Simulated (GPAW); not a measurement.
# STM contrast on 1T-SnI2 monolayer

Aim: Tersoff-Hamann images of 1T-SnI2 monolayer at several biases.

Main program and level: GPAW 26.7.0; GPAW, PAW setups; layer in a repeated cell with vacuum, relaxation of atoms and in-plane cell, in the first sound run; inputs show where later runs differ.

### 1. Set-up

The cell holds 3 atoms: 2 I and 1 Sn. Its edges and angles: a = 4.590 Å, b = 4.590 Å, c = 19.789 Å, α = 90.0°, β = 90.0°, γ = 120.0°. Vacuum lies along c.

### 2. Relaxing the atoms

The atoms are relaxed first, since the surface dipole, and with it the work function, follows the positions of the outer layers.

File run.py:

```python
import json
import numpy as np
from ase import Atoms
from ase.filters import FrechetCellFilter
from ase.optimize import BFGS
from gpaw import GPAW, PW

slab = Atoms(
    ['I', 'Sn', 'I'],
    positions=[
        [2.29500, 1.32502, 9.00000],
        [0.00000, 0.00000, 9.89443],
        [-0.00000, 2.65004, 10.78885]],
    cell=[[4.59, 0.0, 0.0], [-2.295, 3.97506, 0.0], [0.0, 0.0, 19.7889]],
    pbc=[True, True, True])

slab.calc = GPAW(mode=PW(600), xc='PBE', kpts={'size': (9, 9, 1), 'gamma': True},
                 occupations={'name': 'fermi-dirac', 'width': 0.05}, nbands='200%',
                 convergence={'density': 1e-05}, maxiter=200,
                 symmetry={'tolerance': 1e-3}, txt='slab.txt')
result = {}
# The in-plane cell is free; stress needs a cell that repeats along all three vectors
path = []
opt = BFGS(FrechetCellFilter(slab, mask=[1, 1, 0, 0, 0, 1]), maxstep=0.2)
opt.attach(lambda: path.append((slab.get_potential_energy(), slab.positions.tolist(), slab.get_forces().tolist())))
result['relaxed'] = bool(opt.run(fmax=0.02, steps=45))
result['path'] = path
result['cell'] = slab.cell.tolist()
print('in-plane lattice', slab.cell.cellpar().round(4)[[0, 1, 5]])
energy = slab.get_potential_energy()
fermi = slab.calc.get_fermi_level()
v = slab.calc.get_electrostatic_potential().mean((0, 1)) - fermi
n = slab.calc.get_pseudo_density().mean((0, 1))
L = slab.cell[2, 2]
z = np.arange(len(v)) * L / len(v)
low, high = slab.positions[:, 2].min(), slab.positions[:, 2].max()
below, above = np.interp([low - 6.8, high + 6.8], z, v)
slopes = [np.interp(x, z, np.gradient(v, z)) for x in (low - 6.8, high + 6.8)]
eps = np.array([[slab.calc.get_eigenvalues(k, s) for k in range(len(slab.calc.get_ibz_k_points()))]
                for s in range(slab.calc.get_number_of_spins())]) - fermi
top, bottom = eps[eps < 0].max(), eps[eps > 0].min()
dipole = slab.get_dipole_moment()[2]
print(f'energy {energy:.4f} eV, Fermi level {fermi:.4f} eV, dipole {dipole:.5f} e A')
print(f'potential 6.8 A off the faces, from the Fermi level: lower {below:.4f} eV, upper {above:.4f} eV')
print(f'slope of the potential there: lower {slopes[0]:.5f}, upper {slopes[1]:.5f} eV/A')
print(f'nearest levels on the mesh: {top:.4f} and {bottom:.4f} eV')
print('magnetic moment', round(slab.get_magnetic_moment(), 3))
result.update(energy=energy, fermi=fermi, dipole=dipole, below=below, above=above, slopes=slopes, edges=[top, bottom],
              z=z.tolist(), v=v.tolist(), n=n.tolist(), positions=slab.positions.tolist(),
              forces=slab.get_forces(apply_constraint=False).tolist(), moments=slab.get_magnetic_moments().tolist())
json.dump(result, open('result.json', 'w'))
```

The run is started by

```
> OMP_NUM_THREADS=1 OPENBLAS_NUM_THREADS=1 python run.py
```

Log:

```text
Step          Energy          fmax
BFGS:    0       -4.893326        6.418583
BFGS:    1       -6.311527        4.300552
BFGS:    2       -7.860285        1.213906
BFGS:    3       -8.098187        0.682780
BFGS:    4       -8.144793        0.452801
BFGS:    5       -8.157149        0.374490
BFGS:    6       -8.180907        0.530078
BFGS:    7       -8.233450        0.743915
BFGS:    8       -8.324516        0.922839
BFGS:    9       -8.426203        0.884959
BFGS:   10       -8.558910        0.560247
BFGS:   11       -8.636037        0.016970
in-plane lattice [  4.5624   4.5624 120.    ]
energy -8.6360 eV, Fermi level -1.9444 eV, dipole -0.00047 e A
potential 6.8 A off the faces, from the Fermi level: lower 4.9041 eV, upper 4.9049 eV
slope of the potential there: lower -0.00033, upper -0.00030 eV/A
nearest levels on the mesh: -1.0865 and 0.9683 eV
magnetic moment 0.0
```

Elapsed: 37 min, on 1 thread of Arm Neoverse N1, shared host; peak memory 0.61 GiB.

This step gave:

```
dipole along the normal                    : -4.67e-4 e·Å
levels nearest the Fermi level on the mesh : -1.086, 0.9683 eV from the Fermi level
```

The electrostatic potential energy of an electron (without an applied field's), less the Fermi level, planar mean by z:

z (Å), electrostatic potential energy of an electron (without an applied field's), less the Fermi level, planar mean (eV) and a bar from the least value:
```
      0.0        4.9 ##############################
      0.5        4.9 ##############################
      1.0        4.9 ##############################
      1.5        4.9 ##############################
      2.0        4.9 ##############################
      2.5        4.9 ##############################
      3.0        4.9 ##############################
      3.5        4.9 ##############################
      4.0        4.9 ##############################
      4.5        4.9 ##############################
      5.0        4.9 ##############################
      5.5        4.9 ##############################
      6.0        4.8 ##############################
      6.5        4.4 #############################
      7.0        2.9 ##########################
      7.5       -2.9 ###############
      8.0      -11.3 
      8.5       -5.6 ##########
      9.0       -1.4 ##################
      9.5       -5.8 ##########
     10.0       -9.3 ####
     10.5       -3.1 ###############
     11.0       -2.0 #################
     11.5       -9.3 ####
     12.0       -8.7 #####
     12.5        0.3 #####################
     13.0        3.8 ############################
     13.5        4.7 ##############################
     14.0        4.8 ##############################
     14.5        4.9 ##############################
     15.0        4.9 ##############################
     15.5        4.9 ##############################
     16.0        4.9 ##############################
     16.5        4.9 ##############################
     17.0        4.9 ##############################
     17.5        4.9 ##############################
     18.0        4.9 ##############################
     18.5        4.9 ##############################
     19.0        4.9 ##############################
     19.5        4.9 ##############################
```

Pseudo valence density, planar mean against z:

z (Å), pseudo valence density, planar mean (e/Å³) and a bar from the least value:
```
     0.00      0.000 
     0.53      0.000 
     1.06      0.000 
     1.59      0.000 
     2.12      0.000 
     2.65      0.000 
     3.18      0.000 
     3.71      0.000 
     4.24      0.000 
     4.77      0.000 
     5.30      0.001 
     5.83      0.003 
     6.36      0.015 #
     6.89      0.067 ###
     7.42      0.200 #########
     7.95      0.115 #####
     8.48      0.239 ##########
     9.01      0.204 #########
     9.54      0.457 ####################
    10.07      0.686 ##############################
    10.60      0.220 ##########
    11.13      0.241 ###########
    11.66      0.119 #####
    12.19      0.214 #########
    12.72      0.105 #####
    13.25      0.025 #
    13.78      0.005 
    14.31      0.001 
    14.84      0.000 
    15.37      0.000 
    15.90      0.000 
    16.43      0.000 
    16.96      0.000 
    17.49      0.000 
    18.02      0.000 
    18.55      0.000 
    19.08      0.000 
    19.61      0.000
```

The relaxation lowered the energy of the cell by 3.74 eV (energies extrapolated to zero smearing; the optimiser's log prints free energies). The largest force left on a free atom is 0.0087 eV/Å.

(Part 1 of 2 ends here.)

[Logs are printed without paths, hosts, clocks, repeated set-up lines and the standing remarks that a program may print on its own settings, such as how far it seeks lower states.]

[Hosts, paths, dates, database ids (printed as entryN), source tags and the programs' standing remarks are cut or masked in the printed files.]
